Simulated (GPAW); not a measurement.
# K K-edge XANES of KNiF3 (Pm-3m)

What does one-electron theory with a core hole give for the K K edge of KNiF3 (Pm-3m)?

Program: GPAW 26.7.0. Level of theory: X-ray absorption from dipole matrix elements to empty bands, plane-wave PAW LDA+U. Results are calculated unless marked as measured.

The database entry behind the starting cell differs from later determinations by our own check (about 0.35 % short), so it need not match the best structure at ambient conditions.

### Step 1. The starting structure

It takes space group Pm-3m (No. 221, cubic). Conventional cell: a = 4.000 Å, b = 4.000 Å, c = 4.000 Å, α = 90.00°, β = 90.00°, γ = 90.00°. Nearest to Ni lie 6 F at 2.00 Å. Nearest to K lie 12 F at 2.83 Å. F has 2 Ni at 2.00 Å and 4 K at 2.83 Å nearest. Farther neighbours and most contacts between anions are not listed.

Coordinates:

```xyz
10
Lattice="4.0000 4.0000 0.0000 0.0000 4.0000 4.0000 4.0000 0.0000 4.0000" Properties=species:S:1:pos:R:3 pbc="T T T"
Ni    2.0000    2.0000    2.0000
Ni    6.0000    6.0000    6.0000
K     0.0000    0.0000    0.0000
K     4.0000    4.0000    4.0000
F     2.0000    0.0000    2.0000
F     2.0000    4.0000    2.0000
F     0.0000    2.0000    2.0000
F     4.0000    2.0000    2.0000
F     2.0000    2.0000    0.0000
F     2.0000    2.0000    4.0000
```

### Step 2. Ground state of the crystal

The ground state comes first: it tells whether the system has a gap, which decides how the excited electron is treated.

Contents of scf.py:

```python
import numpy as np
from ase import Atoms
from ase.parallel import parprint, paropen
from gpaw import GPAW, PW, FermiDirac, Mixer, MixerDif, setup_paths
from gpaw.test import gen
setup_paths.insert(0, '.')
gen('K', name='nch1s', xcname='LDA', corehole=(1, 0, 0), write_xml=True)
from gpaw.mpi import world
world.barrier()

atoms = Atoms('Ni2K2F6',
    cell=[[4, 4, 0],
     [0, 4, 4],
     [4, 0, 4]],
    scaled_positions=[[0.25, 0.25, 0.25],
     [0.75, 0.75, 0.75],
     [0, 0, 0],
     [0.5, 0.5, 0.5],
     [0, 0, 0.5],
     [0.5, 0.5, 0],
     [0, 0.5, 0],
     [0.5, 0, 0.5],
     [0.5, 0, 0],
     [0, 0.5, 0.5]],
    magmoms=[2.0, -2.0, 0.0, 0.0, 0.0, 0.0, 0.0, 0.0, 0.0, 0.0],
    pbc=True)
atoms.calc = calc = GPAW(legacy_gpaw=True, mode=PW(500, force_complex_dtype=True), xc='LDA', setups={'Ni': ':d,5', 2: 'nch1s'},
    kpts={'size': (6, 6, 6), 'gamma': True}, occupations=FermiDirac(0.05),
    charge=0, mixer=MixerDif(0.05, 8, 50), maxiter=150,
    convergence={'density': 0.0001, 'eigenstates': 1e-6}, txt='scf.txt')
energy = atoms.get_potential_energy() + calc.get_reference_energy()
ef = calc.get_fermi_level()
out = dict(energy=energy, fermi=ef, forces=atoms.get_forces().tolist(), magmoms=atoms.get_magnetic_moments().tolist())
parprint(f'all-electron energy {energy:.4f} eV, Fermi level {ef:.4f} eV')
ev = np.array([[calc.get_eigenvalues(k, s) for k in range(len(calc.get_ibz_k_points()))] for s in range(calc.get_number_of_spins())])
out['homo'], out['lumo'], out['counts'] = ev[ev < ef].max(), ev[ev > ef].min(), sorted(set((ev < ef).sum((0, 2)).tolist()))
out['filled'] = (ev[:, 0] < ef).sum(1).tolist()
import json
with paropen('out.json', 'w') as f:
    json.dump(out, f)
```

Launch:

```bash
OMP_NUM_THREADS=1 mpirun -n 4 gpaw python scf.py
```

Numbers of over 12 decimals in the logs are rounded to 6 here.

The program printed:

```text
Input parameters:
  convergence: {density: 0.0001,
                eigenstates: 1e-06}
  kpts: {gamma: True,
         size: (6, 6, 6)}
  maxiter: 150
  mixer: {backend: pulay,
          beta: 0.05,
          method: difference,
          nmaxold: 8,
          weight: 50}
  mode: {ecut: 500.0,
         force_complex_dtype: True,
         name: pw}
  occupations: {fixmagmom: False,
                name: fermi-dirac,
                width: 0.05}
  setups: {2: nch1s,
           Ni: :d,5}

Initialize ...

[... PAW data sets ...]

Reference energy: -131476.284464  # eV

Spin-polarized calculation.
Initial magnetic moment: 0.000000

[... convergence settings ...]
Symmetries present (total): 24
  [... symmetry matrices ...]

216 k-points: 6 x 6 x 6 Monkhorst-Pack grid + [1/12,1/12,1/12]
16 k-points in the irreducible part of the Brillouin zone
       k-points in crystal coordinates                weights
   0:     0.00000000    0.00000000    0.00000000          1/216
   1:     0.16666667    0.16666667    0.00000000          6/216
   2:     0.16666667    0.16666667    0.16666667          8/216
   3:     0.33333333    0.16666667    0.16666667         12/216
   4:     0.33333333    0.33333333   -0.33333333         12/216
   5:     0.33333333    0.33333333    0.00000000          6/216
   6:     0.33333333    0.33333333    0.16666667         24/216
   7:     0.33333333    0.33333333    0.33333333          8/216
   8:     0.50000000    0.33333333   -0.33333333         24/216
   9:     0.50000000    0.33333333   -0.16666667         12/216
          ...
  15:     0.50000000    0.50000000    0.50000000          4/216

Wave functions: Plane wave expansion
  Cutoff energy: 500.000 eV
  Number of coefficients (min, max): 3214, 3287
  Pulay-stress correction: 0.000000 eV/Ang^3 (de/decut=0.000000)
  Using FFTW library
  Wavefunction extrapolation:
    Improved wavefunction reuse through dual PAW basis

Occupation numbers: Fermi-Dirac:
  width: 0.0500  # eV

Eigensolver
   Davidson(niter=2)

Densities:
  Coarse grid: 30*30*30 grid
  Fine grid: 60*60*60 grid
  Total Charge: 0.000000

Density mixing:
  Method: difference
  Backend: pulay
  Linear mixing parameter: 0.05
  old densities: 8
  Width of damping distribution: 1.1
  Damping of long wavelength oscillations: 50

[... Hamiltonian set-up ...]
Number of atoms: 10
Number of atomic orbitals: 58
Number of bands in calculation: 58
Number of valence electrons: 92
Bands to converge: occupied

... initialized

Initializing position-dependent things.

Density initialized from atomic densities
Creating initial wave functions:
  58 bands from LCAO basis set

                          Ni

                    K
             F

               F
        F    Ni   F
            F
             F
       K

Atomic positions and initial magnetic moments

Positions:
   0 Ni     2.000000    2.000000    2.000000    ( 0.0000,  0.0000,  2.0000)
   1 Ni     6.000000    6.000000    6.000000    ( 0.0000,  0.0000, -2.0000)
   2 K      0.000000    0.000000    0.000000    ( 0.0000,  0.0000,  0.0000)
   3 K      4.000000    4.000000    4.000000    ( 0.0000,  0.0000,  0.0000)
   4 F      2.000000    0.000000    2.000000    ( 0.0000,  0.0000,  0.0000)
   5 F      2.000000    4.000000    2.000000    ( 0.0000,  0.0000,  0.0000)
   6 F      0.000000    2.000000    2.000000    ( 0.0000,  0.0000,  0.0000)
   7 F      4.000000    2.000000    2.000000    ( 0.0000,  0.0000,  0.0000)
   8 F      2.000000    2.000000    0.000000    ( 0.0000,  0.0000,  0.0000)
   9 F      2.000000    2.000000    4.000000    ( 0.0000,  0.0000,  0.0000)

Unit cell:
           periodic     x           y           z      points  spacing
  1. axis:    yes    4.000000    4.000000    0.000000    30     0.1540
  2. axis:    yes    0.000000    4.000000    4.000000    30     0.1540
  3. axis:    yes    4.000000    0.000000    4.000000    30     0.1540

  Lengths:   5.656854   5.656854   5.656854
  Angles:   60.000000  60.000000  60.000000

Effective grid spacing dv^(1/3) = 0.1680

iter:   1   -49.901078                   +0.0000
iter:   2   -52.345853   -0.72  -1.36    -0.0000
iter:   3   -52.330960   -1.05  -1.39    +0.0000
iter:   4   -52.673666   -1.64  -1.61    +0.0000
iter:   5   -53.427312   -1.09  -1.70    +0.0000
iter:   6   -53.086222   -1.85  -1.86    +0.0000
iter:   7   -53.086373   -2.73  -2.68    +0.0000
iter:   8   -53.256381   -1.84  -2.66    +0.0000
iter:   9   -53.161602   -3.01  -2.03    +0.0000
iter:  10   -53.081139   -2.15  -2.18    +0.0000
iter:  11   -53.080758   -3.99  -3.30    +0.0000
iter:  12   -53.086881c  -3.45  -3.66    +0.0000
iter:  13   -53.080869c  -3.64  -2.76    +0.0000
iter:  14   -53.080751c  -4.76  -3.44    -0.0000
iter:  15   -53.081104c  -4.22  -3.80    -0.0000
iter:  16   -53.080760c  -5.14  -3.36    -0.0000
iter:  17   -53.080680c  -5.70  -3.79    +0.0000
iter:  18   -53.080721c  -5.53  -4.05c   -0.0000
iter:  19   -53.080719c  -6.39c -4.38c   -0.0000

Converged after 19 iterations.

Dipole moment: (-0.000000, -0.000000, -0.000000) |e|*Ang

Total magnetic moment: (0.000000, 0.000000, -0.000000)
Local magnetic moments:
   0 Ni ( 0.000000,  0.000000,  1.764627)
   1 Ni ( 0.000000,  0.000000, -1.764627)
   2 K  ( 0.000000,  0.000000,  0.000000)
   3 K  ( 0.000000,  0.000000,  0.000000)
   4 F  ( 0.000000,  0.000000,  0.000000)
   5 F  ( 0.000000,  0.000000,  0.000000)
   6 F  ( 0.000000,  0.000000,  0.000000)
   7 F  ( 0.000000,  0.000000,  0.000000)
   8 F  ( 0.000000,  0.000000,  0.000000)
   9 F  ( 0.000000,  0.000000,  0.000000)

Energy contributions relative to reference atoms: (reference = -131476.284464)

Kinetic:        +73.744793
Potential:      -63.235482
External:        +0.000000
XC:             -63.466473
Entropy (-ST):   -0.000000
Local:           -0.123556
SIC:             +0.000000
--------------------------
Free energy:    -53.080719
Extrapolated:   -53.080719

Spin contamination: 1.881500 electrons
Showing only first 2 kpts
                      Up                     Down
 Kpt  Band  Eigenvalues  Occupancy  Eigenvalues  Occupancy
  0    44      0.98091    1.00000      0.98091    1.00000
  0    45      0.98091    1.00000      0.98091    1.00000
  0    46      6.42565    0.00000      6.42565    0.00000
  0    47      6.42565    0.00000      6.42565    0.00000

  1    44      0.96252    1.00000      0.96252    1.00000
  1    45      0.96252    1.00000      0.96252    1.00000
  1    46      6.24238    0.00000      6.24238    0.00000
  1    47      6.42782    0.00000      6.42782    0.00000

Fermi level: 2.76276

Gap: 4.738 eV
Transition (v -> c):
  (s=0, k=12, n=45, [0.50, 0.50, 0.00]) -> (s=1, k=12, n=46, [0.50, 0.50, 0.00])
No difference between direct/indirect transitions

Forces in eV/Ang:
  0 Ni    0.00000   -0.00000    0.00000
  1 Ni    0.00000    0.00000    0.00000
  2 K     0.00000    0.00000    0.00000
  3 K    -0.00000   -0.00000   -0.00000
  4 F     0.00000    0.00000    0.00000
  5 F    -0.00000   -0.00000    0.00000
  6 F     0.00000   -0.00000   -0.00000
  7 F    -0.00000    0.00000   -0.00000
  8 F     0.00000    0.00000    0.00000
  9 F    -0.00000   -0.00000   -0.00000
Scalar-relativistic atomic LDA calculation for K (Potassium, Z=19)
Core hole in 1s state (1s occupation: 2.0)
600 radial gridpoints.
|------------------------------------------------|
|------------------------------------------------|
[... the atom generator's iteration count ...]

Energy contributions:
-------------------------
Kinetic:     +603.629459
XC:           -31.781403
Potential:  -1172.356607
-------------------------
Total:       -600.508551

state      eigenvalue         ekin         rmax
-----------------------------------------------
1s^2.0 :  -129.023652   173.465960        0.053
2s^2.0 :   -12.943555    28.374506        0.319
2p^6.0 :   -10.290743    27.445434        0.263
3s^2.0 :    -1.292727     5.171372        1.076
3p^6.0 :    -0.692304     4.089400        1.153
4s^1.0 :    -0.089213     0.396780        4.027
-----------------------------------------------
(units: Bohr and Hartree)

Generating PAW setup
Kinetic energy of the core from tauc = 570.654399
Cutoffs:
rc(s)=2.120
rc(p)=2.090
rc(d)=1.770
rc(vbar)=2.070
rc(comp)=2.090
rc(nct)=2.120

Kinetic energy of the core states: 568.353535
Charge: 0.0
Core electrons: 10.0
Valence electrons: 9.0
Pseudo-core charge: 0.000523
Shape function alpha=2.289
Pseudo-electron charge 7.262086
state    eigenvalue         norm
--------------------------------
3s(2) :    -1.292727     0.968078
4s(1) :    -0.089213     0.996153
3p(6) :    -0.692304     0.721542
*p    :     0.307696
*d    :     0.000000
--------------------------------

Diagonalizing with gridspacing h=0.050

state   all-electron     PAW
-------------------------------
3s:      -1.292727    -1.293301
3p:      -0.692304    -0.693571
*d:                    0.006385
*f:                    0.053587
-------------------------------
all-electron energy -131529.3652 eV, Fermi level 2.7628 eV
```

It took 87 s on 4 MPI ranks of Intel Xeon Platinum 8488C (Sapphire Rapids), shared host; peak memory 0.33 GiB.

The mesh shows a gap of 4.74 eV, so the hole is first treated in a charged cell, without the excited electron.

Site moments (μB): 1.76, -1.76, 0.00, 0.00, 0.00, 0.00, 0.00, 0.00, 0.00, 0.00.

### Step 3. Spectrum without a core hole, K atom 3

Without a hole the spectrum is the empty density of states of the right symmetry on the absorber, weighted by matrix elements. It needs only the small cell and serves as the baseline. The data set with a hole of occupation 0 only carries the core orbital.

The absorber has 12 F at 2.83 Å (cuboctahedral, site symmetry m-3m).

Contents of xas.py:

```python
import numpy as np
from ase import Atoms
from ase.parallel import parprint, paropen
from gpaw import GPAW, PW, FermiDirac, Mixer, MixerDif, setup_paths
from gpaw.test import gen
setup_paths.insert(0, '.')
gen('K', name='nch1s', xcname='LDA', corehole=(1, 0, 0), write_xml=True)
from gpaw.mpi import world
world.barrier()

atoms = Atoms('Ni2K2F6',
    cell=[[4, 4, 0],
     [0, 4, 4],
     [4, 0, 4]],
    scaled_positions=[[0.25, 0.25, 0.25],
     [0.75, 0.75, 0.75],
     [0, 0, 0],
     [0.5, 0.5, 0.5],
     [0, 0, 0.5],
     [0.5, 0.5, 0],
     [0, 0.5, 0],
     [0.5, 0, 0.5],
     [0.5, 0, 0],
     [0, 0.5, 0.5]],
    magmoms=[2.0, -2.0, 0.0, 0.0, 0.0, 0.0, 0.0, 0.0, 0.0, 0.0],
    pbc=True)
atoms.calc = calc = GPAW(legacy_gpaw=True, mode=PW(500, force_complex_dtype=True), xc='LDA', setups={'Ni': ':d,5', 2: 'nch1s'},
    kpts={'size': (6, 6, 6), 'gamma': True}, occupations=FermiDirac(0.02),
    charge=0, mixer=MixerDif(0.05, 8, 50), maxiter=150,
    convergence={'density': 0.0001, 'eigenstates': 1e-6}, txt='scf.txt')
energy = atoms.get_potential_energy() + calc.get_reference_energy()
ef = calc.get_fermi_level()
out = dict(energy=energy, fermi=ef, forces=atoms.get_forces().tolist(), magmoms=atoms.get_magnetic_moments().tolist())
parprint(f'all-electron energy {energy:.4f} eV, Fermi level {ef:.4f} eV')
ev = np.array([[calc.get_eigenvalues(k, s) for k in range(len(calc.get_ibz_k_points()))] for s in range(calc.get_number_of_spins())])
out['homo'], out['lumo'], out['counts'] = ev[ev < ef].max(), ev[ev > ef].min(), sorted(set((ev < ef).sum((0, 2)).tolist()))
out['filled'] = (ev[:, 0] < ef).sum(1).tolist()

from ase.units import Ha
from gpaw.xas import dipole_matrix_elements
nb = int(calc.get_number_of_electrons() / 2) + 89
top, nb = nb, nb + 8 + nb // 12
nscf = calc.fixed_density(kpts={'size': (5, 5, 5), 'gamma': True}, nbands=nb,
    convergence={'bands': top, 'eigenstates': 5e-3}, maxiter=60, txt='nscf.txt')
cell = atoms.cell.array
ops = [cell.T @ U.T @ np.linalg.inv(cell.T) for U in nscf.wfs.kd.symmetry.op_scc]
filled = [46, 46]  # bands filled in the ground state, by spin
E = np.arange(-25, 34, 0.1)
fwhm = np.interp(E, [4, 25], [0.9, 3.5])
Y, X, zero, highest = 0, 0, 1e9, 1e9
for spin in range(nscf.get_number_of_spins()):
    wfs = nscf.wfs
    mine = wfs.bd.get_slice()  # this rank's bands
    A = dipole_matrix_elements(wfs.setups[2])
    eps = np.zeros((wfs.kd.nibzkpts, nb))
    d = np.zeros((3, A.shape[1], wfs.kd.nibzkpts, nb), complex)
    for kpt in wfs.kpt_u:
        if kpt.s == spin and 2 in kpt.P_ani:
            eps[kpt.k, mine] = kpt.eps_n * Ha
            d[:, :, kpt.k, mine] = (kpt.weight * wfs.nspins / 2) ** 0.5 * np.inner(A, kpt.P_ani[2])
    world.sum(eps)
    world.sum(d)
    T = np.einsum('amkn,bmkn->abkn', d, d.conj()).real
    T = sum(np.einsum('ai,ijkn,bj->abkn', R, T, R) for R in ops) / len(ops)
    empty = np.ones_like(eps, bool) & (np.arange(nb) >= filled[spin])
    zero, highest = min(zero, eps[empty].min()), min(highest, eps[:, top - 1].min())
    lines = [(eps, T, empty)] if spin == 0 else lines + [(eps, T, empty)]
for eps, T, empty in lines:
    f = np.einsum('aakn->akn', T).reshape(3, -1)
    x = eps.ravel() - zero
    w = np.interp(x, E, fwhm) / 2.35482
    g = np.exp(-0.5 * ((E[:, None] - x) / w) ** 2) / (w * (2 * np.pi) ** 0.5)
    Y = Y + (f * empty.ravel()) @ g.T
    X = X + (f * ~empty.ravel()) @ g.T
out.update(E=E.round(2).tolist(), xas=Y.tolist(), xes=X.tolist(), zero=zero, valid=highest - zero, nk=len(eps), nb=nb)
for i in range(0, len(E), 10):
    parprint(f'{E[i]:7.2f}', *(f'{v:10.3e}' for v in Y[:, i]))
import json
with paropen('out.json', 'w') as f:
    json.dump(out, f)
```

Launch:

```bash
OMP_NUM_THREADS=1 mpirun -n 4 gpaw python xas.py
```

The program printed:

```text
Input parameters:
  convergence: {density: 0.0001,
                eigenstates: 1e-06}
  kpts: {gamma: True,
         size: (6, 6, 6)}
  maxiter: 150
  mixer: {backend: pulay,
          beta: 0.05,
          method: difference,
          nmaxold: 8,
          weight: 50}
  mode: {ecut: 500.0,
         force_complex_dtype: True,
         name: pw}
  occupations: {fixmagmom: False,
                name: fermi-dirac,
[...]
3s:      -1.292727    -1.293301
3p:      -0.692304    -0.693571
*d:                    0.006385
*f:                    0.053587
-------------------------------
all-electron energy -131529.3652 eV, Fermi level 2.3198 eV
 -25.00 1.333e-253 1.333e-253 1.333e-253
 -24.00 7.665e-244 7.665e-244 7.665e-244
 -23.00 2.816e-234 2.816e-234 2.816e-234
 -22.00 6.604e-225 6.604e-225 6.604e-225
[...]
32.00  1.716e-06  1.716e-06  1.716e-06
  33.00  2.441e-06  2.441e-06  2.441e-06
[key lines of the parts left out:]
Converged after 19 iterations.
Dipole moment: (-0.000000, -0.000000, -0.000000) |e|*Ang
Free energy:    -53.080719
Fermi level: 2.31976
```

Elapsed: 2.4 min, on 4 MPI ranks; peak memory 0.38 GiB.

The K K spectrum, K atom 3, no core hole (energy from the lowest empty level; intensity scaled to a mean of 1 over the first 20 eV):

| E (eV) | intensity |
| --- | --- |
| -2.00 | 0.00 |
| -1.25 | 0.00 |
| -0.50 | 0.00 |
| 0.25 | 0.02 |
| 1.00 | 0.01 |
| 1.75 | 0.05 |
| 2.50 | 0.13 |
| 3.25 | 0.30 |
| 4.00 | 0.48 |
| 4.75 | 0.63 |
| 5.50 | 0.75 |
| 6.25 | 0.68 |
| 7.00 | 0.59 |
| 7.75 | 0.70 |
| 8.50 | 1.09 |
| 9.25 | 1.65 |
| 10.00 | 2.04 |
| 10.75 | 2.73 |
| 11.50 | 3.12 |
| 12.25 | 2.68 |
| 13.00 | 1.90 |
| 13.75 | 1.18 |
| 14.50 | 0.66 |
| 15.25 | 0.39 |
| 16.00 | 0.37 |
| 16.75 | 0.54 |
| 17.50 | 0.81 |
| 18.25 | 1.06 |
| 19.00 | 1.15 |
| 19.75 | 1.07 |
| 20.50 | 0.90 |
| 21.25 | 0.74 |
| 22.00 | 0.67 |
| 22.75 | 0.71 |
| 23.50 | 0.81 |
| 24.25 | 0.91 |
| 25.00 | 0.96 |
| 25.75 | 0.94 |
| 26.50 | 0.86 |
| 27.25 | 0.74 |
| 28.00 | 0.62 |
| 28.75 | 0.51 |
| 29.50 | 0.45 |
| 30.25 | 0.46 |
| 31.00 | 0.55 |
| 31.75 | 0.72 |

Main maxima below 30 eV (height): 5.5 eV (0.75), 11.5 eV (3.12), 19.0 eV (1.15) and 25.2 eV (0.96). A K edge sees empty p states on the absorber.

The same matrix elements for filled bands give the K K emission of K atom 3 (ground-state approximation; energy from the lowest empty level, largest value 1):

| E (eV) | emission |
| --- | --- |
| -24.00 | 0.00 |
| -23.25 | 0.00 |
| -22.50 | 0.00 |
| -21.75 | 0.00 |
| -21.00 | 0.00 |
| -20.25 | 0.00 |
| -19.50 | 0.00 |
| -18.75 | 0.00 |
| -18.00 | 0.00 |
| -17.25 | 0.00 |
| -16.50 | 0.00 |
| -15.75 | 0.00 |
| -15.00 | 0.32 |
| -14.25 | 0.89 |
| -13.50 | 0.07 |
| -12.75 | 0.00 |
| -12.00 | 0.00 |
| -11.25 | 0.00 |
| -10.50 | 0.00 |
| -9.75 | 0.00 |
| -9.00 | 0.00 |
| -8.25 | 0.02 |
| -7.50 | 0.01 |
| -6.75 | 0.01 |
| -6.00 | 0.01 |
| -5.25 | 0.00 |
| -4.50 | 0.00 |
| -3.75 | 0.00 |
| -3.00 | 0.00 |
| -2.25 | 0.00 |
| -1.50 | 0.00 |
| -0.75 | 0.00 |
| 0.00 | 0.00 |
| 0.75 | 0.00 |
| 1.50 | 0.00 |
| 2.25 | 0.00 |
| 3.00 | 0.00 |

Emission maxima: -14.4 eV (1.00).

### Step 4. Cell without a hole, the energy reference

The photon energy needs a difference of total energies, so the cell and mesh of the coming hole run are first run without a hole.

scf.py: that of step 2 with these lines changed.

```diff
@@ -27,3 +27,3 @@
 atoms.calc = calc = GPAW(legacy_gpaw=True, mode=PW(500, force_complex_dtype=True), xc='LDA', setups={'Ni': ':d,5', 2: 'nch1s'},
-    kpts={'size': (6, 6, 6), 'gamma': True}, occupations=FermiDirac(0.05),
+    kpts={'size': (4, 4, 4), 'gamma': True}, occupations=FermiDirac(0.02),
     charge=0, mixer=MixerDif(0.05, 8, 50), maxiter=150,
```

Launch:

```bash
OMP_NUM_THREADS=1 mpirun -n 4 gpaw python scf.py
```

The program printed:

```text
Input parameters:
  convergence: {density: 0.0001,
                eigenstates: 1e-06}
  kpts: {gamma: True,
         size: (4, 4, 4)}
  maxiter: 150
  mixer: {backend: pulay,
          beta: 0.05,
          method: difference,
          nmaxold: 8,
          weight: 50}
  mode: {ecut: 500.0,
         force_complex_dtype: True,
         name: pw}
  occupations: {fixmagmom: False,
                name: fermi-dirac,
[...]
3s(2) :    -1.292727     0.968078
4s(1) :    -0.089213     0.996153
3p(6) :    -0.692304     0.721542
*p    :     0.307696
*d    :     0.000000
--------------------------------

Diagonalizing with gridspacing h=0.050

state   all-electron     PAW
-------------------------------
3s:      -1.292727    -1.293301
3p:      -0.692304    -0.693571
*d:                    0.006385
*f:                    0.053587
-------------------------------
all-electron energy -131529.3660 eV, Fermi level 2.3098 eV
[key lines of the parts left out:]
Converged after 20 iterations.
Dipole moment: (0.000000, 0.000000, 0.000000) |e|*Ang
Free energy:    -53.081568
Fermi level: 2.30979
```

Wall time 56 s (4 MPI ranks); peak memory 0.33 GiB; 3.7 min of CPU time.

Reference energy: -131529.366 eV with the cores included.

[end of part 1 of 3]

[Banner, clock and machine lines of the logs are left out without a mark of their own.]

[Logs are printed without paths, hosts, clocks, repeated set-up lines and the standing remarks that a program may print on its own settings, such as how far it seeks lower states.]

[Hosts, paths, dates, database ids (printed as entryN), source tags and the programs' standing remarks are cut or masked in the printed files.]

[Lists of maxima count a maximum above −3 eV only where it reaches 4 % of the highest in the window and stands out from its surroundings by 2 % of it (1.5 % where it reaches 55 %); shoulders and weaker maxima are passed over, and of the rest the first, up to two pre-edge ones and the few strongest are named.]
